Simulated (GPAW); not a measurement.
**Ballistic transport through biphenyl-4,4'-dithiol between two Al chains, cheap and dear**

Aim: T(E), conductance and thermopower of biphenyl-4,4'-dithiol between two Al chains, and what cheaper settings cost in accuracy.

Calculated with GPAW 26.7.0; GPAW LCAO, PAW setups; Landauer transmission from Green's functions with principal layers (ASE), zero bias.

### Step 1. Starting point

The cell holds 34 atoms: 12 Al, 2 S, 12 C and 8 H. Cell: a = 11.867 Å, b = 9.861 Å, c = 40.625 Å, α = 90.0°, β = 90.0°, γ = 90.0°. Regions: left lead, 6 atoms (6 Al); channel, 22 atoms (2 S, 12 C and 8 H); right lead, 6 atoms (6 Al). Vacuum lies along a and b. The structure is stacked along c, and the current runs across the ab planes.

### Step 2. Double-zeta polarised basis

The script solves lead and junction separately, takes H and S in the orbital basis, and joins semi-infinite leads through their self-energies; the dzp basis is the working standard.

File run.py:

```python
import json
import numpy as np
from ase import Atoms
from ase.transport.calculators import TransportCalculator
from gpaw import GPAW, FermiDirac
from gpaw.lcao.tools import get_lcao_hamiltonian
from scipy.linalg import eigh

# The junction with lead layers at both ends, along the third cell vector
device = Atoms(
    ['Al', 'Al', 'Al', 'Al', 'Al', 'Al', 'S', 'C', 'H', 'H', 'C', 'C', 'C', 'C', 'H', 'H', 'C', 'H', 'C', 'C', 'H', 'C', 'C', 'H', 'C', 'C', 'H', 'S', 'Al', 'Al', 'Al', 'Al', 'Al', 'Al'],
    positions=[
        [5.93367, 4.93062, 1.20000],
        [5.93367, 4.93062, 3.60000],
        [5.93367, 4.93062, 6.00000],
        [5.93367, 4.93062, 8.40000],
        [5.93367, 4.93062, 10.80000],
        [5.93367, 4.93062, 13.20000],
        [4.75970, 4.88964, 15.06014],
        [5.05057, 4.71881, 16.80613],
        [6.89535, 5.84909, 16.81022],
        [3.25000, 3.57581, 17.15406],
        [6.17642, 5.28838, 17.40217],
        [4.13625, 4.02347, 17.59790],
        [6.39025, 5.15285, 18.77877],
        [4.35169, 3.89009, 18.97418],
        [7.27066, 5.61612, 19.22052],
        [3.62890, 3.33061, 19.56519],
        [5.48261, 4.45119, 19.58861],
        [7.69783, 3.47562, 20.84924],
        [5.70825, 4.31150, 21.03636],
        [6.91471, 3.79433, 21.53464],
        [3.77663, 5.10072, 21.61604],
        [4.72278, 4.68902, 21.96281],
        [7.12976, 3.66066, 22.91097],
        [8.07334, 3.25000, 23.26287],
        [4.93617, 4.55768, 23.33988],
        [6.14347, 4.04749, 23.81875],
        [4.14743, 4.85633, 24.02570],
        [6.42676, 3.86480, 25.56481],
        [5.93367, 4.93062, 27.42516],
        [5.93367, 4.93062, 29.82516],
        [5.93367, 4.93062, 32.22516],
        [5.93367, 4.93062, 34.62516],
        [5.93367, 4.93062, 37.02516],
        [5.93367, 4.93062, 39.42516]],
    cell=[[11.86734, 0.0, 0.0], [0.0, 9.86124, 0.0], [0.0, 0.0, 40.62516]],
    pbc=True)

# One principal layer of the lead: the first 4 atoms of the device
lead = Atoms(
    ['Al', 'Al', 'Al', 'Al'],
    positions=[
        [5.93367, 4.93062, 1.20000],
        [5.93367, 4.93062, 3.60000],
        [5.93367, 4.93062, 6.00000],
        [5.93367, 4.93062, 8.40000]],
    cell=[[11.86734, 0.0, 0.0], [0.0, 9.86124, 0.0], [0.0, 0.0, 9.6]],
    pbc=True)

settings = dict(mode='lcao', basis='dzp', xc='PBE', h=0.2,
                occupations=FermiDirac(0.1), maxiter=250,
                mixer=dict(beta=0.1, nmaxold=8, weight=100.0),
                convergence=dict(density=0.0001))
energies = np.arange(-2, 2 + 1e-9, 0.05)
eta = 0.0001
n1, n2 = 1, 1
# k and -k transmit alike, so half of the mesh across the current serves
mesh = [(i, j) for i in range(n1) for j in range(n2) if (i, j) <= (-i % n1, -j % n2)]
weights = np.array([1 if (i, j) == (-i % n1, -j % n2) else 2 for i, j in mesh]) / (n1 * n2)

# [... helper functions left out ...]
fermi_lead = ground_state(lead, (1, 1, 12), 'lead.txt')
fermi_device = ground_state(device, (1, 1, 2), 'device.txt')
# [... loop over the mesh left out, but for ...]
        # Shift the lead onto the potential of the device's first layer
        shift = ((H[:, 0, 0] - H0[:, 0, 0]) / S0[0, 0]).real.mean()
# [...]
kT = 8.617333e-5 * 77
bias = [0.1, 0.2, 0.5, 1.0, 1.5, 2.0]
# [... integrals and printing left out ...]
```

Run with:

```bash
> OMP_NUM_THREADS=1 OPENBLAS_NUM_THREADS=2 python run.py
```

The program printed:

```text
basis functions: device 378, principal layer 52
Fermi level: lead -3.4524 eV, device -3.1225 eV; lead shifted by -0.0059 eV
largest coupling past the next layer 1.59e-15 eV, largest misfit of the first layer 0.046 eV
  E-E_F (eV)   T (one spin)  [channel counts left out]
    -2.000    3.9265e-02
    -1.950    6.7186e-02
    -1.900    1.9415e-01
    -1.850    9.5964e-01
    -1.800    1.0930e-01
    -1.750    2.5840e-02
    -1.700    9.7070e-03
    -1.650    4.4990e-03
    -1.600    2.3310e-03
    -1.550    1.2814e-03
    -1.500    7.1984e-04
    -1.450    3.9715e-04
    -1.400    2.0148e-04
    -1.350    7.7648e-05
    -1.300    7.8188e-10
    -1.250    6.9575e-12
[...]
1.650    2.1567e-01
     1.700    3.0774e-01
     1.750    4.4707e-01
     1.800    6.4257e-01
     1.850    8.5948e-01
     1.900    9.8735e-01
     1.950    9.4492e-01
     2.000    7.9711e-01
conductance at 77 K: 0.0083329 G0 a cell; thermopower -2.754 uV/K
current from the zero-bias T(E) at 0.1 V: 0.06426 uA
current from the zero-bias T(E) at 0.2 V: 0.12706 uA
current from the zero-bias T(E) at 0.5 V: 0.30203 uA
current from the zero-bias T(E) at 1.0 V: 0.67598 uA
current from the zero-bias T(E) at 1.5 V: 1.6697 uA
current from the zero-bias T(E) at 2.0 V: 1.8906 uA
```

Run time: 2 min. Hardware: 2 threads of Arm Neoverse V2, shared host; peak memory 1.7 GiB.

Numbers from this step:

```
conductance                                    : 0.008333 G₀
thermopower                                    : -2.754 μV/K
largest coupling past the next principal layer : 1.59e-15 eV
largest misfit of the first principal layer    : 0.04564 eV
shift that aligns the lead                     : -0.005915 eV
basis functions of the junction                : 378
basis functions of a principal layer           : 52
transmission at the Fermi level (one spin)     : 0.008355
```

One spin. Table of transmission, zone mean by energy, zero at the Fermi level:

| energy (eV) | transmission, zone mean |
| --- | --- |
| -2.00 | 0.0393 |
| -1.85 | 0.960 |
| -1.70 | 0.00971 |
| -1.60 | 0.00233 |
| -1.45 | 4.0e-4 |
| -1.30 | 7.8e-10 |
| -1.15 | 0 |
| -1.05 | 0 |
| -0.90 | 0 |
| -0.75 | 0 |
| -0.60 | 0 |
| -0.50 | 0 |
| -0.35 | 0.00219 |
| -0.20 | 0.00462 |
| -0.05 | 0.00765 |
| 0.00 | 0.00835 |
| 0.05 | 0.00886 |
| 0.20 | 0.0101 |
| 0.35 | 0.0142 |
| 0.50 | 0.0338 |
| 0.60 | 0.0683 |
| 0.75 | 0.0232 |
| 0.90 | 0.00713 |
| 1.05 | 0.0157 |
| 1.15 | 0.0216 |
| 1.30 | 0.0361 |
| 1.45 | 0.0682 |
| 1.60 | 0.155 |
| 1.70 | 0.308 |
| 1.85 | 0.859 |
| 1.90 | 0.987 |
| 2.00 | 0.797 |

Not self-consistent under bias; the bias window is split evenly. The current through one cell, from the zero-bias transmission by bias:

| bias (V) | current through one cell, from the zero-bias transmission (μA) |
| --- | --- |
| 0.100 | 0.0643 |
| 0.200 | 0.127 |
| 0.500 | 0.302 |
| 1.000 | 0.676 |
| 1.500 | 1.67 |
| 2.000 | 1.89 |

The transmission of the three most open eigenchannels by energy, zero at the Fermi level:

| energy (eV) | channel 1 | channel 2 | channel 3 |
| --- | --- | --- | --- |
| -2.00 | 0.0393 | 0 | 0 |
| -1.90 | 0.194 | 0 | 0 |
| -1.80 | 0.109 | 0 | 0 |
| -1.70 | 0.00971 | 0 | 0 |
| -1.55 | 0.00128 | 0 | 0 |
| -1.45 | 4.0e-4 | 0 | 0 |
| -1.35 | 7.8e-5 | 0 | 0 |
| -1.25 | 7.0e-12 | 0 | 0 |
| -1.15 | 0 | 0 | 0 |
| -1.05 | 0 | 0 | 0 |
| -0.90 | 0 | 0 | 0 |
| -0.80 | 0 | 0 | 0 |
| -0.70 | 0 | 0 | 0 |
| -0.60 | 0 | 0 | 0 |
| -0.50 | 0 | 0 | 0 |
| -0.40 | 3.8e-4 | 1.2e-7 | 0 |
| -0.25 | 0.00368 | 3.3e-7 | 0 |
| -0.15 | 0.00567 | 9.8e-8 | 0 |
| -0.05 | 0.00765 | 3.3e-8 | 0 |
| 0.00 | 0.00835 | 2.4e-7 | 0 |
| 0.05 | 0.00886 | 6.5e-7 | 0 |
| 0.15 | 0.00959 | 2.2e-6 | 0 |
| 0.25 | 0.0108 | 4.9e-6 | 0 |
| 0.40 | 0.0176 | 1.2e-5 | 0 |
| 0.50 | 0.0338 | 1.8e-5 | 0 |
| 0.60 | 0.0682 | 1.8e-5 | 0 |
| 0.70 | 0.0449 | 4.3e-6 | 0 |
| 0.80 | 0.0128 | 7.1e-6 | 0 |
| 0.90 | 0.00709 | 3.7e-5 | 1.9e-12 |
| 1.05 | 0.0157 | 4.2e-5 | 3.6e-7 |
| 1.15 | 0.0215 | 4.7e-5 | 2.6e-7 |
| 1.25 | 0.0301 | 5.3e-5 | 1.2e-7 |
| 1.35 | 0.0439 | 6.0e-5 | 1.4e-8 |
| 1.45 | 0.0681 | 7.0e-5 | 3.6e-8 |
| 1.55 | 0.115 | 8.4e-5 | 3.8e-7 |
| 1.70 | 0.308 | 1.2e-4 | 2.6e-6 |
| 1.80 | 0.642 | 1.7e-4 | 7.3e-6 |
| 1.90 | 0.987 | 2.8e-4 | 1.9e-5 |
| 2.00 | 0.796 | 6.5e-4 | 5.0e-5 |

Couplings past the next layer reach 1.6e-15 eV, small enough to drop; the matrix elements of the cell's first layer differ from the bulk lead's by up to 0.046 eV. That layer keeps its own values in the calculation, and only beyond it is the lead taken as perfect. The Fermi levels of lead and junction count from different zeros of potential, one for each periodic cell; with both set to zero, the small remaining shift is what aligns them. By hand: G = 0.008333 × 77.48 μS = 0.646 μS, a resistance of 1549 kΩ; at 0.1 V a linear junction would pass 0.0646 μA, and the integral over the bias window gives 0.0643 μA. Mott's formula, S = -(π²/3)(k_B²T/e) d ln T/dE, has the prefactor 1.88 μV/K·eV at 77 K; T = 0.007646 at -0.05 eV and 0.008856 at 0.05 eV give a slope of 1.47 per eV and S = -2.76 μV/K, beside -2.75 μV/K from the thermal integral, which interpolates the same grid.

### Step 3. Single-zeta polarised basis

The second zeta is dropped, the polarisation orbitals stay.

run.py, as its differences from that of step 2:

```diff
@@ -60,3 +60,3 @@
 
-settings = dict(mode='lcao', basis='dzp', xc='PBE', h=0.2,
+settings = dict(mode='lcao', basis='szp(dzp)', xc='PBE', h=0.2,
                 occupations=FermiDirac(0.1), maxiter=250,
```

The program printed:

```text
basis functions: device 266, principal layer 36
Fermi level: lead -3.9430 eV, device -3.7376 eV; lead shifted by -0.0089 eV
largest coupling past the next layer 1.20e-15 eV, largest misfit of the first layer 0.049 eV
  E-E_F (eV)   T (one spin)  [channel counts left out]
    -2.000    1.3974e-02
    -1.950    6.6316e-03
    -1.900    3.6174e-03
    -1.850    2.1489e-03
    -1.800    1.3486e-03
    -1.750    8.7642e-04
    -1.700    5.8069e-04
    -1.650    3.8657e-04
    -1.600    2.5412e-04
    -1.550    1.6069e-04
    -1.500    9.2769e-05
    -1.450    4.1972e-05
    -1.400    2.9000e-06
    -1.350    5.0867e-12
    -1.300    1.0246e-12
    -1.250    3.6232e-13
[...]
1.650    3.5677e-01
     1.700    7.8021e-01
     1.750    2.9842e-01
     1.800    3.0270e-01
     1.850    3.1513e-01
     1.900    3.3769e-01
     1.950    3.7340e-01
     2.000    4.2687e-01
conductance at 77 K: 0.017534 G0 a cell; thermopower -6.147 uV/K
current from the zero-bias T(E) at 0.1 V: 0.13584 uA
current from the zero-bias T(E) at 0.2 V: 0.27246 uA
current from the zero-bias T(E) at 0.5 V: 0.73525 uA
current from the zero-bias T(E) at 1.0 V: 3.938 uA
current from the zero-bias T(E) at 1.5 V: 5.0713 uA
current from the zero-bias T(E) at 2.0 V: 6.7888 uA
```

Run time: 95 s. Hardware: 2 threads; peak memory 1.7 GiB.

Numbers from this step:

```
conductance                                    : 0.01753 G₀
thermopower                                    : -6.147 μV/K
largest coupling past the next principal layer : 1.20e-15 eV
largest misfit of the first principal layer    : 0.04859 eV
shift that aligns the lead                     : -0.008913 eV
basis functions of the junction                : 266
basis functions of a principal layer           : 36
transmission at the Fermi level (one spin)     : 0.01756
```

One spin. Table of transmission, zone mean by energy, zero at the Fermi level:

| energy (eV) | transmission, zone mean |
| --- | --- |
| -2.000 | 0.0140 |
| -1.800 | 0.00135 |
| -1.600 | 2.5e-4 |
| -1.400 | 2.9e-6 |
| -1.200 | 0 |
| -1.000 | 0 |
| -0.800 | 0 |
| -0.600 | 0 |
| -0.400 | 3.4e-11 |
| -0.200 | 0.00721 |
| 0.000 | 0.0176 |
| 0.200 | 0.0334 |
| 0.400 | 0.191 |
| 0.450 | 0.325 |
| 0.600 | 0.0322 |
| 0.800 | 0.0481 |
| 1.000 | 0.184 |
| 1.200 | 0.780 |
| 1.300 | 0.981 |
| 1.400 | 0.712 |
| 1.600 | 0.388 |
| 1.700 | 0.780 |
| 1.800 | 0.303 |
| 2.000 | 0.427 |

Not self-consistent under bias; the bias window is split evenly. Table of current through one cell, from the zero-bias transmission by bias:

| bias (V) | current through one cell, from the zero-bias transmission (μA) |
| --- | --- |
| 0.100 | 0.136 |
| 0.200 | 0.272 |
| 0.500 | 0.735 |
| 1.000 | 3.94 |
| 1.500 | 5.07 |
| 2.000 | 6.79 |

Table of transmission of the three most open eigenchannels by energy, zero at the Fermi level:

| energy (eV) | channel 1 | channel 2 | channel 3 |
| --- | --- | --- | --- |
| -2.00 | 0.0140 | 0 | 0 |
| -1.85 | 0.00215 | 0 | 0 |
| -1.70 | 5.8e-4 | 0 | 0 |
| -1.60 | 2.5e-4 | 0 | 0 |
| -1.45 | 4.2e-5 | 0 | 0 |
| -1.30 | 1.0e-12 | 0 | 0 |
| -1.15 | 0 | 0 | 0 |
| -1.05 | 0 | 0 | 0 |
| -0.90 | 0 | 0 | 0 |
| -0.75 | 0 | 0 | 0 |
| -0.60 | 0 | 0 | 0 |
| -0.50 | 0 | 0 | 0 |
| -0.35 | 0.00186 | 4.8e-8 | 0 |
| -0.20 | 0.00721 | 1.3e-9 | 1.2e-12 |
| -0.05 | 0.0147 | 3.4e-7 | 0 |
| 0.00 | 0.0176 | 7.5e-7 | 0 |
| 0.05 | 0.0204 | 1.4e-6 | 0 |
| 0.20 | 0.0334 | 5.1e-6 | 0 |
| 0.35 | 0.102 | 1.4e-5 | 0 |
| 0.50 | 0.272 | 1.4e-5 | 0 |
| 0.60 | 0.0322 | 7.1e-7 | 6.8e-12 |
| 0.75 | 0.0248 | 2.0e-5 | 1.0e-8 |
| 0.90 | 0.0947 | 3.0e-5 | 2.2e-9 |
| 1.05 | 0.264 | 4.0e-5 | 2.8e-7 |
| 1.15 | 0.561 | 5.2e-5 | 1.3e-6 |
| 1.30 | 0.981 | 9.6e-5 | 7.7e-6 |
| 1.45 | 0.579 | 4.1e-4 | 3.9e-5 |
| 1.60 | 0.382 | 0.00539 | 2.3e-4 |
| 1.70 | 0.695 | 0.0852 | 1.5e-4 |
| 1.85 | 0.315 | 4.6e-4 | 2.3e-5 |
| 2.00 | 0.427 | 1.9e-4 | 4.4e-6 |

The conductance, 0.0175 G₀, lies 110 % above that of the dzp run.

### Step 4. GPAW, sz: basis = "sz(dzp)"

The minimal basis is the cheapest rung: no second zeta and no polarisation.

run.py, as its differences from that of step 3:

```diff
@@ -60,3 +60,3 @@
 
-settings = dict(mode='lcao', basis='szp(dzp)', xc='PBE', h=0.2,
+settings = dict(mode='lcao', basis='sz(dzp)', xc='PBE', h=0.2,
                 occupations=FermiDirac(0.1), maxiter=250,
```

The program printed:

```text
basis functions: device 112, principal layer 16
Fermi level: lead -4.2078 eV, device -4.0000 eV; lead shifted by 0.0023 eV
largest coupling past the next layer 1.09e-15 eV, largest misfit of the first layer 0.053 eV
  E-E_F (eV)   T (one spin)  [channel counts left out]
    -2.000    1.9475e-03
    -1.950    9.8442e-04
    -1.900    5.1366e-04
[...]
1.950    2.8307e-01
     2.000    2.9859e-01
conductance at 77 K: 0.026794 G0 a cell; thermopower -7.026 uV/K
current from the zero-bias T(E) at 0.1 V: 0.20855 uA
current from the zero-bias T(E) at 0.2 V: 0.42416 uA
current from the zero-bias T(E) at 0.5 V: 1.3452 uA
current from the zero-bias T(E) at 1.0 V: 4.0112 uA
current from the zero-bias T(E) at 1.5 V: 4.4264 uA
current from the zero-bias T(E) at 2.0 V: 5.964 uA
```

Elapsed: 67 s, on 2 threads; peak memory 1.6 GiB.

This step gave:

```yaml
conductance: 0.02679 G₀
thermopower: -7.026 μV/K
largest_coupling_past_the_next_principal_layer: 1.09e-15 eV
largest_misfit_of_the_first_principal_layer: 0.05284 eV
shift_that_aligns_the_lead: 0.002334 eV
basis_functions_of_the_junction: 112
basis_functions_of_a_principal_layer: 16
transmission_at_the_fermi_level_one_spin: 0.02679
```

One spin. Table of transmission, zone mean by energy, zero at the Fermi level:

energy (eV), transmission, zone mean and a bar:
```
   -2.000      0.002 
   -1.800      0.000 
   -1.600      0.000 
   -1.400      0.000 
   -1.200      0.000 
   -1.000      0.000 
   -0.800      0.000 
   -0.600      0.000 
   -0.400      0.002 
   -0.200      0.010 
    0.000      0.027 #
    0.200      0.073 ##
    0.350      0.253 ########
    0.400      0.132 ####
    0.600      0.012 
    0.800      0.051 ##
    1.000      0.144 ####
    1.200      0.556 #################
    1.350      0.990 ##############################
    1.400      0.896 ###########################
    1.600      0.854 ##########################
    1.800      0.281 #########
    2.000      0.299 #########
```

The conductance, 0.0268 G₀, lies 222 % above that of the dzp run.

### Step 5. revPBE in the dzp basis: xc = "revPBE"

Back in the dzp basis, the functional changes from PBE to revPBE, to set the spread between functionals beside that between bases.

run.py, as its differences from that of step 4:

```diff
@@ -60,3 +60,3 @@
 
-settings = dict(mode='lcao', basis='sz(dzp)', xc='PBE', h=0.2,
+settings = dict(mode='lcao', basis='dzp', xc='revPBE', h=0.2,
                 occupations=FermiDirac(0.1), maxiter=250,
```

The program printed:

```text
basis functions: device 378, principal layer 52
Fermi level: lead -3.4019 eV, device -3.0671 eV; lead shifted by -0.0058 eV
largest coupling past the next layer 1.11e-15 eV, largest misfit of the first layer 0.048 eV
  E-E_F (eV)   T (one spin)  [channel counts left out]
    -2.000    3.6581e-02
    -1.950    6.0981e-02
    -1.900    1.6649e-01
[...]
1.950    9.8542e-01
     2.000    8.7271e-01
conductance at 77 K: 0.0078407 G0 a cell; thermopower -2.514 uV/K
current from the zero-bias T(E) at 0.1 V: 0.06045 uA
current from the zero-bias T(E) at 0.2 V: 0.11944 uA
current from the zero-bias T(E) at 0.5 V: 0.28186 uA
current from the zero-bias T(E) at 1.0 V: 0.58428 uA
current from the zero-bias T(E) at 1.5 V: 1.5235 uA
current from the zero-bias T(E) at 2.0 V: 1.833 uA
```

The job ended after 1.9 min (2 threads; peak memory 1.7 GiB).

This step gave:

```yaml
conductance: 0.007841 G₀
thermopower: -2.514 μV/K
largest_coupling_past_the_next_principal_layer: 1.11e-15 eV
largest_misfit_of_the_first_principal_layer: 0.04802 eV
shift_that_aligns_the_lead: -0.005805 eV
basis_functions_of_the_junction: 378
basis_functions_of_a_principal_layer: 52
transmission_at_the_fermi_level_one_spin: 0.007862
```

The conductance, 0.00784 G₀, lies 5.9 % below that of the dzp run.

### Step 6. All levels side by side

Times are for 2 threads of Arm Neoverse V2, shared host. The runs compared:

| no. | run | conductance (G₀) | time | memory (GiB) |
| --- | --- | --- | --- | --- |
| 1 | dzp | 0.008333 | 2 min | 1.7 |
| 2 | szp | 0.01753 | 95 s | 1.7 |
| 3 | sz | 0.02679 | 67 s | 1.6 |
| 4 | dzp revPBE | 0.007841 | 1.9 min | 1.7 |

### Step 7. Comparison

The curves are compared point by point over the common energies.

This step: comparison of transmission and cost over codes and levels (GPAW 26.7.0).

Ladder, by row:

| step | code | T at the Fermi level (sum over the listed spins) | conductance (G0) | r.m.s. T(E) from the first | wall time (s) | peak memory (GiB) | threads |
| --- | --- | --- | --- | --- | --- | --- | --- |
| dzp | GPAW | 0.008355 | 0.008333 | 0 | 121.8 | 1.72 | 2 |
| szp | GPAW | 0.01756 | 0.01753 | 0.2996 | 95.43 | 1.69 | 2 |
| sz | GPAW | 0.02679 | 0.02679 | 0.3084 | 67.4 | 1.55 | 2 |
| dzp-revPBE | GPAW | 0.007862 | 0.007841 | 0.02478 | 116.7 | 1.72 | 2 |

Table of transmission, zone mean, sum over the listed spins by energy, zero at the Fermi level:

| energy (eV) | dzp | szp | sz | dzp-revPBE |
| --- | --- | --- | --- | --- |
| -2.0000 | 0.0393 | 0.0140 | 0.00195 | 0.0366 |
| -1.8500 | 0.960 | 0.00215 | 2.6e-4 | 0.980 |
| -1.7500 | 0.0258 | 8.8e-4 | 2.6e-5 | 0.0270 |
| -1.5000 | 7.2e-4 | 9.3e-5 | 1.1e-13 | 7.0e-4 |
| -1.2500 | 7.0e-12 | 3.6e-13 | 1.1e-14 | 6.1e-12 |
| -1.0000 | 7.2e-14 | 2.5e-14 | 4.1e-15 | 6.2e-14 |
| -0.7500 | 1.6e-14 | 1.0e-14 | 4.2e-15 | 1.3e-14 |
| -0.5000 | 1.1e-13 | 3.5e-14 | 2.9e-13 | 1.0e-13 |
| -0.2500 | 0.00368 | 0.00545 | 0.00730 | 0.00360 |
| 0.0000 | 0.00835 | 0.0176 | 0.0268 | 0.00786 |
| 0.2500 | 0.0108 | 0.0433 | 0.118 | 0.00965 |
| 0.5000 | 0.0338 | 0.272 | 0.0183 | 0.0240 |
| 0.7500 | 0.0232 | 0.0248 | 0.0403 | 0.0431 |
| 1.0000 | 0.0132 | 0.184 | 0.144 | 0.0103 |
| 1.2500 | 0.0301 | 0.956 | 0.762 | 0.0265 |
| 1.3000 | 0.0361 | 0.981 | 0.941 | 0.0317 |
| 1.3500 | 0.0439 | 0.866 | 0.990 | 0.0384 |
| 1.5000 | 0.0876 | 0.481 | 0.606 | 0.0748 |
| 1.6000 | 0.155 | 0.388 | 0.854 | 0.130 |
| 1.7000 | 0.308 | 0.780 | 0.397 | 0.252 |
| 1.7500 | 0.447 | 0.298 | 0.291 | 0.364 |
| 1.9000 | 0.987 | 0.338 | 0.276 | 0.942 |
| 1.9500 | 0.945 | 0.373 | 0.283 | 0.985 |
| 2.0000 | 0.797 | 0.427 | 0.299 | 0.873 |

[end of part 1 of 2]

[Logs are printed without paths, hosts, clocks, repeated set-up lines and the standing remarks that a program may print on its own settings, such as how far it seeks lower states.]

[Hosts, paths, dates, database ids (printed as entryN), source tags and the programs' standing remarks are cut or masked in the printed files.]
